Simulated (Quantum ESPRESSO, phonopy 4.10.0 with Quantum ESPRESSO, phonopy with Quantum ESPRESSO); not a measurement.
# WS2, 1 layer: zone-centre modes from displaced atoms, part 2 of 2

Is this structure of WS2, 1 layer stable at the zone centre?

Quantum ESPRESSO 7.5; DFT PBEsol+D3, plane waves, GBRV ultrasoft pseudopotentials (first level; the others are named where they enter).

So far. Step 4 (From forces to phonons, Quantum ESPRESSO PBEsol+D3 (own …): The lowest optical mode at Γ lies at 296 cm⁻¹.

## (7) Force constants by phonopy, Quantum ESPRESSO LDA (own cell)

Level of this step: DFT LDA, scalar-relativistic, plane waves, JTH PAW pseudopotentials (phonopy 4.10.0 with Quantum ESPRESSO).

phonons.py reads:

```python
import numpy as np
import phonopy

ph = phonopy.load('phonopy_disp.yaml', produce_fc=False, is_nac=False)
f = np.load('forces.npy')
ph.forces = f - f.mean(axis=1, keepdims=True)
ph.produce_force_constants()
ph.symmetrize_force_constants()
ph.run_qpoints([[0, 0, 0]])
print('THz', np.round(ph.qpoints.frequencies[0], 3))
ph.set_irreps([0, 0, 0], degeneracy_tolerance=0.05)
ph.show_irreps()
```

Started as:

```sh
$ python phonons.py
```

Output:

```text
THz [-0.    -0.     0.     8.989  8.989 10.827 10.827 12.636 13.28 ]

-------------------------------
  Irreducible representations
-------------------------------
q-point: [0. 0. 0.]
Point group: -6m2
Point group at q-point: -6m2

Original rotation matrices:

     1         2         3         4         5         6
 --------  --------  --------  --------  --------  --------
  1  0  0  -1  1  0   0 -1  0   1  0  0  -1  1  0   0 -1  0
  0  1  0  -1  0  0   1 -1  0   0  1  0  -1  0  0   1 -1  0
  0  0  1   0  0 -1   0  0  1   0  0 -1   0  0  1   0  0 -1

     7         8         9        10        11        12
 --------  --------  --------  --------  --------  --------
  0 -1  0   1  0  0  -1  1  0   0 -1  0   1  0  0  -1  1  0
 -1  0  0   1 -1  0   0  1  0  -1  0  0   1 -1  0   0  1  0
  0  0 -1   0  0  1   0  0 -1   0  0  1   0  0 -1   0  0  1

Transformation matrix:

 1.000  0.000  0.000
 0.000  1.000  0.000
 0.000  0.000  1.000

Rotation matrices after transformation matrix:

     E        S3        C3        sgh       C3        S3
 --------  --------  --------  --------  --------  --------
  1  0  0  -1  1  0   0 -1  0   1  0  0  -1  1  0   0 -1  0
  0  1  0  -1  0  0   1 -1  0   0  1  0  -1  0  0   1 -1  0
  0  0  1   0  0 -1   0  0  1   0  0 -1   0  0  1   0  0 -1

    C'2       sgv       C'2       sgv       C'2       sgv
 --------  --------  --------  --------  --------  --------
  0 -1  0   1  0  0  -1  1  0   0 -1  0   1  0  0  -1  1  0
 -1  0  0   1 -1  0   0  1  0  -1  0  0   1 -1  0   0  1  0
  0  0 -1   0  0  1   0  0 -1   0  0  1   0  0 -1   0  0  1

Character table:

  1 (  -0.000): Not found. Try adjusting tolerance value in IRREPS.
    ( 3,   0.0) ( 2, 180.0) ( 0,   0.0) ( 1,   0.0) ( 0,   0.0) ( 2, 180.0)
    ( 1, 180.0) ( 1,   0.0) ( 1, 180.0) ( 1,   0.0) ( 1, 180.0) ( 1,   0.0)

  4 (   8.989): E''
    ( 2,   0.0) ( 1,   0.0) ( 1, 180.0) ( 2, 180.0) ( 1, 180.0) ( 1,   0.0)
    ( 0,   0.0) ( 0,   0.0) ( 0,   0.0) ( 0,   0.0) ( 0,   0.0) ( 0,   0.0)

  6 (  10.827): E'
    ( 2,   0.0) ( 1, 180.0) ( 1, 180.0) ( 2,   0.0) ( 1, 180.0) ( 1, 180.0)
    ( 0,   0.0) ( 0,   0.0) ( 0,   0.0) ( 0,   0.0) ( 0,   0.0) ( 0,   0.0)

  8 (  12.636): A1'
    ( 1,   0.0) ( 1,   0.0) ( 1,   0.0) ( 1,   0.0) ( 1,   0.0) ( 1,   0.0)
    ( 1,   0.0) ( 1,   0.0) ( 1,   0.0) ( 1,   0.0) ( 1,   0.0) ( 1,   0.0)

  9 (  13.280): A2''
    ( 1,   0.0) ( 1, 180.0) ( 1,   0.0) ( 1, 180.0) ( 1,   0.0) ( 1, 180.0)
    ( 1, 180.0) ( 1,   0.0) ( 1, 180.0) ( 1,   0.0) ( 1, 180.0) ( 1,   0.0)
```

Numbers from this step:

* highest optical zone-centre mode (no LO-TO term): 443.0 cm⁻¹
* lowest optical zone-centre mode: 299.9 cm⁻¹

No LO-TO term; unit eigenvectors of the mass-weighted matrix. Modes at Γ, with each element's share of the kinetic energy:

```csv
mode,frequency (cm⁻¹),W %,S %
1,0.0,74,26
2,0.0,74,26
3,0.0,74,26
4,299.9,0,100
5,299.9,0,100
6,361.1,26,74
7,361.1,26,74
8,421.5,0,100
9,443.0,26,74
```

The highest optical mode goes from 440.3 cm⁻¹ in the first level to 443.0 cm⁻¹, in a cell 0.7 % smaller, which alone would push it that way.

## (8) Side by side: Quantum ESPRESSO PBEsol+D3 GBRV ultrasoft 40 (own cell) and Quantum ESPRESSO LDA JTH PAW 40 (own cell)

Modes are matched by rank at each shared wavevector, so modes of unlike symmetry can be paired where their order differs.

Numbers from this step:

```yaml
root_mean_square_difference: 3.69 cm⁻¹
largest_difference: 4.96 cm⁻¹
```

Mode numbers are those of the first run; the acoustic modes at Γ are left out. Frequencies side by side, by row:

```
q (reciprocal lattice)  mode  Quantum ESPRESSO PBEsol+D3 GBRV ultrasoft 40 (own cell) (cm⁻¹)  Quantum ESPRESSO LDA JTH PAW 40 (own cell) (cm⁻¹)
                 0 0 0     4                                                           296.3                                              299.9
                 0 0 0     5                                                           296.3                                              299.9
                 0 0 0     6                                                           357.6                                              361.1
                 0 0 0     7                                                           357.6                                              361.1
                 0 0 0     8                                                           416.5                                              421.5
                 0 0 0     9                                                           440.3                                                443
```

The largest difference on the solved modes is 5.0 cm⁻¹, 1.1 % of the first level's highest frequency, between 417 and 421 cm⁻¹ as paired by rank.

## (9) The ladder

Results and cost are set side by side.

Optical modes at the zone centre, no LO-TO term; the CPU times of displaced-cell rows hold their relaxation where they had one. Levels:

```
                                                  level  volume (Å³/atom)  highest (cm⁻¹)  median (cm⁻¹)  lowest optical (cm⁻¹)  imaginary modes  CPU time (s)
Quantum ESPRESSO PBEsol+D3 GBRV ultrasoft 40 (own cell)             51.53           440.3          357.6                  296.3                0         940.2
             Quantum ESPRESSO LDA JTH PAW 40 (own cell)             51.17             443          361.1                  299.9                0         539.3
```

The highest mode spans 440.3 to 443.0 cm⁻¹ over the rows.

## (10) What came out

| Quantity | Value |
| --- | --- |
| space group after relaxation | P-6m2 |
| highest and lowest optical mode, Quantum ESPRESSO PBEsol+D3 GBRV ultrasoft 40 (own cell) | 440 and 296 cm⁻¹ |
| highest and lowest optical mode, Quantum ESPRESSO LDA JTH PAW 40 (own cell) | 443 and 300 cm⁻¹ |
| highest optical zone-centre mode (no LO-TO term) (first level) | 440.3 cm⁻¹ |

In words: With Quantum ESPRESSO PBEsol+D3 the optical modes of WS2 at the zone centre run from 296 to 440 cm⁻¹, so it is stable at Γ. Each in its own relaxed cell, Quantum ESPRESSO LDA JTH PAW 40 misses Quantum ESPRESSO PBEsol+D3 GBRV ultrasoft 40 by 0.84 % of its highest frequency (root mean square). Where modes are paired by rank, a crossing of modes can hide larger changes than these shares show. No row of the table has an imaginary mode at the zone centre; other wavevectors were not solved. These are harmonic frequencies at zero temperature: anharmonic shifts and linewidths and thermal expansion are left out. Spin-orbit coupling is left out, which can matter for the heavy elements here. The sheet is repeated along c with vacuum between and no cut of the Coulomb interaction. The cell holds a single layer. Volumes include the vacuum, so their changes are changes of area.

Wall times in the study that this comes from, which may hold more runs than are used here (Quantum ESPRESSO, WS2, 3 atoms, k-mesh 9×9×1), all on 4 threads of Arm Neoverse V1, shared host:

| run | level | supercell | wall time |
| --- | --- | --- | --- |
| relax cell and atoms | PBEsol+D3 | – | 2.5 min |
| forces on displaced supercells | PBEsol+D3 | 1×1×1 | 88 s |
| forces on displaced supercells | LDA | 1×1×1 | 62 s |

[Host names and launcher messages were left out of these logs when they were recorded.]

[Logs are printed without paths, hosts, clocks, repeated set-up lines and the standing remarks that a program may print on its own settings, such as how far it seeks lower states.]

[Hosts, paths, dates, database ids (printed as entryN), source tags and the programs' standing remarks are cut or masked in the printed files.]
